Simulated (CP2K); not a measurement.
# Core excitations of vinylacetaldehyde

Wanted: line positions and strengths at the C K edge of vinylacetaldehyde.

Calculated with CP2K 2026.2; linear-response TDDFT with core-valence separation, all-electron GAPW.

**1. The structure**

Bond lengths: C1–C2 1.339 Å, C2–C3 1.498 Å, C3–C4 1.509 Å, C4–O5 1.228 Å, C1–H6 1.086 Å, C1–H7 1.087 Å, C2–H8 1.090 Å, C3–H9 1.095 Å, C3–H10 1.095 Å, C4–H11 1.104 Å. Angles: C1–C2–C3 124.3°, C1–C2–H8 119.0°, C3–C2–H8 116.6°, C2–C1–H6 122.1°, C2–C1–H7 120.6°, H6–C1–H7 117.3°, C2–C3–C4 108.8°, C2–C3–H9 112.6°, C2–C3–H10 109.9°, C4–C3–H9 108.3°, C4–C3–H10 109.1°, H9–C3–H10 108.0°, C3–C4–O5 123.6°, C3–C4–H11 115.6°.

**2. Relaxing the start structure**

The start structure is a rough guess, built from the bonding pattern.

run.inp reads:

```
&GLOBAL
  PROJECT mol
  RUN_TYPE GEO_OPT
  PRINT_LEVEL LOW
  PREFERRED_DIAG_LIBRARY SCALAPACK
&END GLOBAL
&MOTION
  &GEO_OPT
    OPTIMIZER BFGS
    MAX_ITER 60
    MAX_FORCE 6.0E-4
    MAX_DR 6.0E-3
    RMS_DR 3.0E-3
  &END GEO_OPT
&END MOTION
&FORCE_EVAL
  &DFT
    BASIS_SET_FILE_NAME BASIS_MOLOPT_UZH
    POTENTIAL_FILE_NAME POTENTIAL_UZH
    CHARGE 0
    &MGRID
      CUTOFF 320
      REL_CUTOFF 40
    &END MGRID
    &SCF
      EPS_SCF 1.0E-6
      MAX_SCF 60
    &END SCF
    &XC
      &XC_FUNCTIONAL PBE
      &END XC_FUNCTIONAL
    &END XC
  &END DFT
  &SUBSYS
    &CELL
      ABC 13 13 13
      PERIODIC XYZ
    &END CELL
    &TOPOLOGY
      &CENTER_COORDINATES
      &END CENTER_COORDINATES
    &END TOPOLOGY
    &COORD
      C    -1.818900   -0.159000    0.125500
      C    -0.659400    0.061000   -0.507700
      C     0.575900    0.592600    0.152300
      C     1.652200   -0.463100    0.093800
      O     2.611300   -0.415300   -0.671500
      H    -1.943000    0.037700    1.186100
      H    -2.681300   -0.539600   -0.414900
      H    -0.593100   -0.144000   -1.575800
      H     0.411500    0.856800    1.201800
      H     0.923100    1.488800   -0.371800
      H     1.521500   -1.315900    0.782400
    &END COORD
    &KIND C
      BASIS_SET TZV2P-MOLOPT-PBE-GTH-q4
      POTENTIAL GTH-PBE-q4
    &END KIND
    &KIND O
      BASIS_SET TZV2P-MOLOPT-PBE-GTH-q6
      POTENTIAL GTH-PBE-q6
    &END KIND
    &KIND H
      BASIS_SET TZV2P-MOLOPT-PBE-GTH-q1
      POTENTIAL GTH-PBE-q1
    &END KIND
  &END SUBSYS
&END FORCE_EVAL
```

The run is started by

```bash
$ OMP_NUM_THREADS=2 cp2k.psmp -i run.inp -o run.out
```

Numbers of over 12 decimals in the logs are rounded to 6 here.

The log of the run:

```text
 [... set-up and first SCF ...]
    16 DIIS/Diag.  0.16E-05    1.4     0.00000099       -42.3022056701 -9.24E-12
  *** SCF run converged in    16 steps ***
  Electronic density on regular grids:        -28.0000000486       -0.0000000486
  Core density on regular grids:               27.9999999982       -0.0000000018
  Total charge density on r-space grids:       -0.0000000505
  Total charge density g-space grids:          -0.0000000505
  Overlap energy of the core charge distribution:               2.93281e-06
[...]
Total charge density on r-space grids:        0.0000000559
  Total charge density g-space grids:           0.0000000559
  Overlap energy of the core charge distribution:               2.77599e-06
  Self energy of the core charge distribution:               -103.306353
  Core Hamiltonian energy:                                     31.383465
  Hartree energy:                                              42.156634
  Exchange-correlation energy:                                -12.537197
  Total energy:                                               -42.303448
 ENERGY| Total FORCE_EVAL ( QS ) energy [hartree]            -42.303448
```

Run time: 4.7 min. Hardware: 2 threads of Arm Neoverse V1, shared host; peak memory 1.2 GiB; 8 min of CPU time.

The optimisation converged. Bond lengths (Å): C1–C2 1.337, C2–C3 1.508, C3–C4 1.520, C4–O5 1.219, C–H 1.090 to 1.119.

**3. C K edge, PBEh(45%), aug-cc-pVDZ**

One atom of each bonding pattern is excited: C1 (bonded to C and 2 H), C2 (bonded to 2 C and H), C3 (bonded to 2 C and 2 H) and C4 (bonded to C, O and H).

run.inp reads:

```
&GLOBAL
  PROJECT mol
  RUN_TYPE ENERGY
  PRINT_LEVEL LOW
  PREFERRED_DIAG_LIBRARY SCALAPACK
&END GLOBAL
&FORCE_EVAL
  &DFT
    BASIS_SET_FILE_NAME EMSL_BASIS_SETS
    POTENTIAL_FILE_NAME POTENTIAL
    AUTO_BASIS RI_XAS MEDIUM
    CHARGE 0
    &MGRID
      CUTOFF 300
      REL_CUTOFF 50
      NGRIDS 5
    &END MGRID
    &QS
      METHOD GAPW
    &END QS
    &POISSON
      PERIODIC NONE
      PSOLVER WAVELET
    &END POISSON
    &SCF
      SCF_GUESS ATOMIC
      EPS_SCF 1.0E-07
      MAX_SCF 60
    &END SCF
    &XC
      &XC_FUNCTIONAL
        &HYB_GGA_XC_PBEH
          _BETA 0.45
        &END HYB_GGA_XC_PBEH
      &END XC_FUNCTIONAL
      &HF
        FRACTION 0.45
        &MEMORY
          MAX_MEMORY 4800
        &END MEMORY
      &END HF
    &END XC
    &XAS_TDP
      &DONOR_STATES
        DEFINE_EXCITED BY_INDEX
        ATOM_LIST 1 2 3 4
        STATE_TYPES 1s 1s 1s 1s
        N_SEARCH 5
        LOCALIZE
      &END DONOR_STATES
      TAMM_DANCOFF T
      N_EXCITED 30
      GRID C 150 200
      &KERNEL
        RI_REGION 3
        &XC_FUNCTIONAL
          &HYB_GGA_XC_PBEH
            _BETA 0.45
          &END HYB_GGA_XC_PBEH
        &END XC_FUNCTIONAL
        &EXACT_EXCHANGE
          FRACTION 0.45
        &END EXACT_EXCHANGE
      &END KERNEL
    &END XAS_TDP
    &LOCALIZE
    &END LOCALIZE
  &END DFT
  &SUBSYS
    &CELL
      ABC 14 14 14
      PERIODIC NONE
    &END CELL
    &TOPOLOGY
      &CENTER_COORDINATES
      &END CENTER_COORDINATES
    &END TOPOLOGY
    &COORD
      C    -1.812499   -0.175532    0.121220
      C    -0.666187    0.090291   -0.514189
      C     0.584148    0.618284    0.142431
      C     1.650933   -0.464191    0.103737
      O     2.608117   -0.461125   -0.651552
      H    -1.928552    0.003204    1.191760
      H    -2.677727   -0.566639   -0.413711
      H    -0.585149   -0.103563   -1.587190
      H     0.375734    0.879022    1.191243
      H     0.970961    1.499621   -0.387963
      H     1.480220   -1.319371    0.804214
    &END COORD
    &KIND C
      BASIS_SET aug-cc-pVDZ
      POTENTIAL ALL
    &END KIND
    &KIND O
      BASIS_SET aug-cc-pVDZ
      POTENTIAL ALL
    &END KIND
    &KIND H
      BASIS_SET aug-cc-pVDZ
      POTENTIAL ALL
    &END KIND
  &END SUBSYS
&END FORCE_EVAL
```

The log of the run:

```text
[banner, memory and clock lines left out]
 [... set-up lines ...]
 [... banner ...]
 TOTAL NUMBERS AND MAXIMUM NUMBERS
  Total number of            - Atomic kinds:                                   3
                             - Atoms:                                         11
                             - Shell sets:                                    70
                             - Shells:                                        75
                             - Primitive Cartesian functions:                127
                             - Cartesian basis functions:                    179
                             - Spherical basis functions:                    169
  Maximum angular momentum of the orbital basis functions:                     2
 SCF PARAMETERS         Density guess:                                    ATOMIC
                        max_scf:                                              60
                        max_scf_history:                                       0
                        max_diis:                                              4
                        eps_scf:                                        1.00E-07
                        eps_scf_history:                                0.00E+00
                        eps_diis:                                       1.00E-01
                        eps_eigval:                                     1.00E-05
                        level_shift [a.u.]:                             0.000000
                        Mixing method:                           DIRECT_P_MIXING
                        No outer SCF
 Extrapolation method: initial_guess
 Number of electrons:                                                         38
 Number of occupied orbitals:                                                 19
 Number of molecular orbitals:                                                19
 Number of orbital functions:                                                169
 Number of independent orbital functions:                                    169
 SCF WAVEFUNCTION OPTIMIZATION
  Step     Update method      Time    Convergence         Total energy    Change
     1 P_Mix/Diag. 0.40E+00   12.4     0.67301254      -232.1071263547 -2.32E+02
     2 P_Mix/Diag. 0.40E+00    3.4     0.26037929      -231.4813120691  6.26E-01
     3 P_Mix/Diag. 0.40E+00    3.5     0.15607435      -231.2182765001  2.63E-01
     4 P_Mix/Diag. 0.40E+00    3.4     0.09340252      -231.1034486200  1.15E-01
     5 DIIS/Diag.  0.70E-02    3.5     0.08489510      -231.0505486931  5.29E-02
     6 DIIS/Diag.  0.72E-02    3.5     0.05092615      -230.9947486834  5.58E-02
     7 DIIS/Diag.  0.21E-01    3.5     0.07254412      -230.9933424469  1.41E-03
     8 DIIS/Diag.  0.10E-02    3.5     0.00550702      -230.9949321154 -1.59E-03
     9 DIIS/Diag.  0.39E-03    3.5     0.00153869      -230.9949369479 -4.83E-06
    10 DIIS/Diag.  0.66E-04    3.5     0.00003760      -230.9949373603 -4.12E-07
    11 DIIS/Diag.  0.55E-04    3.5     0.00003837      -230.9949373681 -7.80E-09
    12 DIIS/Diag.  0.42E-04    3.5     0.00001418      -230.9949373698 -1.62E-09
    13 DIIS/Diag.  0.16E-04    3.5     0.00000758      -230.9949373706 -7.95E-10
    14 DIIS/Diag.  0.35E-05    3.5     0.00000184      -230.9949373707 -1.62E-10
    15 DIIS/Diag.  0.37E-05    3.5     0.00000132      -230.9949373707 -5.46E-12
    16 DIIS/Diag.  0.46E-06    3.5     0.00000041      -230.9949373707 -4.23E-12
    17 DIIS/Diag.  0.27E-06    3.5     0.00000024      -230.9949373707 -5.97E-13
    18 DIIS/Diag.  0.25E-06    3.5     0.00000009      -230.9949373707  2.84E-14
  *** SCF run converged in    18 steps ***
  Electronic density on regular grids:        -28.6786623650        9.3213376350
  Core density on regular grids:               38.0000000000       -0.0000000000
  Hard and soft densities (Lebedev):         -192.8766321403     -183.5552940975
  Total Rho_soft + Rho1_hard - Rho1_soft      -38.0000004079
  Total charge density (r-space):              -0.0000004079
  Total Rho_soft + Rho0_soft (g-space):        -0.0000004755
  Overlap energy of the core charge distribution:               1.0263e-05
  Self energy of the core charge distribution:               -197.823950
  Core Hamiltonian energy:                                    -33.064814
  Hartree energy:                                              72.207924
  Exchange-correlation energy:                                 -7.653535
  Hartree-Fock Exchange energy:                               -13.952976
  GAPW| Exc from hard and soft atomic rho1:                   -10.584725
  GAPW| local Eh = 1 center integrals:                        -40.122871
  Total energy:                                              -230.994937
  !===========================================================================!
  !                              XAS TDP                                      !
  !    Starting TDDFPT driven X-rays absorption spectroscopy calculations     !
  !===========================================================================!
  # Create and initialize the XAS_TDP environment
 LOCALIZE| The spread relative to a set of orbitals is computed
 LOCALIZE| Orbitals to be localized: Those with index between          1 and        5
 LOCALIZE| Spread defined by the Berry phase operator
 LOCALIZE| Optimal unitary transformation generated by Jacobi algorithm
  XAS_TDP| Reference calculation: Restricted Closed-Shell Kohn-Sham
  XAS_TDP| Tamm-Dancoff Approximation (TDA): On
  XAS_TDP| Transition Dipole Representation: VELOCITY
  XAS_TDP| EPS_PGF_XAS: 1.0E-05 (= EPS_PGF_ORB)
  XAS_TDP| EPS_FILTER: 1.0E-10
  XAS_TDP| Radial Grid(s) Info: Kind,  na,  nr
                                   C, 150, 200
  XAS_TDP| RI Region's Radius:  3.00 Ang
  XAS_TDP| XC Kernel Functional(s) used for the kernel:
 [... set-up lines ...]
  XAS_TDP| Exact Exchange Kernel: Yes
  EXACT_EXCHANGE| Scale: 0.450
  EXACT_EXCHANGE| Potential : Coulomb
  EXACT_EXCHANGE| EPS_SCREENING: 1.0E-08
  XAS_TDP| Overlap matrix occupation:  1.00
  # Localizing core orbitals for better identification
    Spread Functional     sum_in -w_i ln(|z_in|^2)    sum_in w_i(1-|z_in|^2)
                          sum_in w_i(1-|z_in|^2)/n
    Initial Spread (Berry) :                 0.4887081076        0.4882304196
                                             0.0976460839
    Localization by iterative Jacobi rotation
    Localization  for spin   1 converged in      2 iterations
    Spread Functional     sum_in -w_i ln(|z_in|^2)    sum_in w_i(1-|z_in|^2)
                          sum_in w_i(1-|z_in|^2)/n
    Total Spread (Berry) :                   0.4471783922        0.4467874725
                                             0.0893574945
  # Diagonalize localized MOs wrt the KS matrix in the subspace of each excited
    atom for better donor state identification.
  # Assign the relevant subset of the    5  lowest energy MOs to excited atoms
                    Associated    Associated        Distance to   MO spread (Ang^2)
  Spin  MO index    atom index     atom kind    MO center (Ang)   -w_i ln(|z_ij|^2)
     1         2             4             C          1.045E-04           2.755E-02
     1         3             2             C          8.970E-06           2.756E-02
     1         4             3             C          1.182E-05           2.757E-02
     1         5             1             C          2.517E-06           2.757E-02
  # Integrating the xc kernel on the atomic grids ...
      Excited atom, natoms in RI_REGION:
                 1                    7
                 2                   10
                 3                   10
                 4                    8
  # Computing the RI 3-center Coulomb integrals ...
  # Computing the RI 3-center Exchange integrals for batch    1(/   2) of 2 atoms of kind: C
  # Start of calculations for donor state of type 1s for atom   2 of kind C
    The following localized MO(s) have been associated with the donor state(s)
    based on the overlap with the components of a minimal STO basis:
                                             Spin   MO index     overlap(sum)
                                                1          3          0.98740
    The next best overlap for spin 1 is 0.00000 for MO with index    1
    Mulliken population analysis retricted to the associated MO(s) yields:
                                                  Spin  MO index     charge
                                                     1         3      0.987
    Calculations done:
    First singlet XAS excitation energy (eV):                281.266644
  # Start of calculations for donor state of type 1s for atom   3 of kind C
    The following localized MO(s) have been associated with the donor state(s)
    based on the overlap with the components of a minimal STO basis:
                                             Spin   MO index     overlap(sum)
                                                1          4          0.98804
    The next best overlap for spin 1 is 0.00000 for MO with index    1
    Mulliken population analysis retricted to the associated MO(s) yields:
                                                  Spin  MO index     charge
                                                     1         4      0.987
    Calculations done:
    First singlet XAS excitation energy (eV):                282.722523
  # Computing the RI 3-center Exchange integrals for batch    2(/   2) of 2 atoms of kind: C
  # Start of calculations for donor state of type 1s for atom   1 of kind C
    The following localized MO(s) have been associated with the donor state(s)
    based on the overlap with the components of a minimal STO basis:
                                             Spin   MO index     overlap(sum)
                                                1          5          0.98778
    The next best overlap for spin 1 is 0.00000 for MO with index    1
    Mulliken population analysis retricted to the associated MO(s) yields:
                                                  Spin  MO index     charge
                                                     1         5      0.987
    Calculations done:
    First singlet XAS excitation energy (eV):                280.892586
  # Start of calculations for donor state of type 1s for atom   4 of kind C
    The following localized MO(s) have been associated with the donor state(s)
    based on the overlap with the components of a minimal STO basis:
                                             Spin   MO index     overlap(sum)
                                                1          2          0.99519
    The next best overlap for spin 1 is 0.00000 for MO with index    1
    Mulliken population analysis retricted to the associated MO(s) yields:
                                                  Spin  MO index     charge
                                                     1         2      0.995
    Calculations done:
    First singlet XAS excitation energy (eV):                281.601901
  !===========================================================================!
  !     End of TDDFPT driven X-rays absorption spectroscopy calculations      !
  !===========================================================================!
 ENERGY| Total FORCE_EVAL ( QS ) energy [hartree]           -230.994937
```

It took 91 s on 2 threads; peak memory 1.9 GiB.

169 basis functions. The leading line of an atom is its first one with 35 % of the strongest within 2.5 eV of its lowest line over the strength cut. The first lines with a strength over 0.0015, states within 0.01 eV together:

```
                      atom  energy (eV)  states  strength, one atom
  C1 (bonded to C and 2 H)       280.89       1              0.0500
                                 284.14       1              0.0067
                                 284.48       1              0.0119
                                 284.72       1              0.0065
                                 285.35       1              0.0032
                                 286.04       1              0.0053
                                 286.16       1              0.0021
  C2 (bonded to 2 C and H)       281.27       1              0.0516
                                 283.97       1              0.0115
                                 284.74       1              0.0137
                                 285.87       1              0.0020
                                 286.45       1              0.0022
                                 286.53       1              0.0020
                                 287.23       1              0.0032
C3 (bonded to 2 C and 2 H)       284.30       1              0.0027
                                 284.47       1              0.0132
                                 284.91       1              0.0179
                                 285.78       1              0.0034
                                 286.04       1              0.0074
                                 286.18       1              0.0069
                                 286.64       1              0.0030
 C4 (bonded to C, O and H)       281.60       1              0.0690
                                 286.70       1              0.0155
                                 286.91       1              0.0087
                                 287.58       1              0.0016
                                 288.83       1              0.0033
                                 288.97       1              0.0051
                                 289.29       1              0.0050
```

On this uncorrected scale the thresholds (GW2X ionisation energy less its shift, from the run below) lie at C1 286.2, C2 286.7, C3 286.5 and C4 288.7 eV; lines above them are discretised continuum.

Broadened with Gaussians of full width 0.5 eV, alike atoms added (oscillator strength per eV; rows of zeros left out):

```
E (eV)    sum     C1     C2     C3
280.25  0.001  0.001  0.000  0.000
280.50  0.017  0.017  0.000  0.000
280.75  0.080  0.075  0.005  0.000
281.00  0.129  0.082  0.044  0.000
281.25  0.152  0.023  0.096  0.000
281.50  0.170  0.002  0.053  0.000
281.75  0.109  0.000  0.007  0.000
282.00  0.023  0.000  0.000  0.000
282.25  0.001  0.000  0.000  0.000
283.50  0.002  0.000  0.002  0.000
283.75  0.015  0.002  0.012  0.000
284.00  0.037  0.012  0.021  0.004
284.25  0.055  0.025  0.011  0.020
284.50  0.080  0.032  0.015  0.033
284.75  0.084  0.022  0.026  0.036
285.00  0.053  0.008  0.013  0.032
285.25  0.020  0.007  0.003  0.010
285.50  0.014  0.007  0.002  0.005
285.75  0.025  0.006  0.004  0.014
286.00  0.045  0.014  0.004  0.027
286.25  0.048  0.017  0.005  0.022
286.50  0.059  0.017  0.009  0.011
286.75  0.079  0.020  0.009  0.009
287.00  0.082  0.029  0.009  0.018
287.25  0.082  0.019  0.017  0.039
287.50  0.075  0.007  0.019  0.045
287.75  0.062  0.004  0.011  0.040
288.00  0.056  0.005  0.011  0.035
288.25  0.042  0.008  0.013  0.019
288.50  0.039  0.007  0.013  0.015
288.75  0.053  0.003  0.011  0.027
289.00  0.054  0.002  0.007  0.027
289.25  0.042  0.005  0.003  0.016
289.50  0.051  0.007  0.006  0.021
289.75  0.058  0.004  0.013  0.027
290.00  0.050  0.003  0.013  0.021
290.25  0.036  0.003  0.014  0.012
290.50  0.023  0.002  0.007  0.006
290.75  0.022  0.003  0.002  0.004
291.00  0.023  0.004  0.003  0.002
291.25  0.025  0.002  0.005  0.004
```

(Part 1 of 2 ends here.)

[Banner, clock and machine lines of the logs are left out without a mark of their own.]

[Logs are printed without paths, hosts, clocks, repeated set-up lines and the standing remarks that a program may print on its own settings, such as how far it seeks lower states.]

[Hosts, paths, dates, database ids (printed as entryN), source tags and the programs' standing remarks are cut or masked in the printed files.]
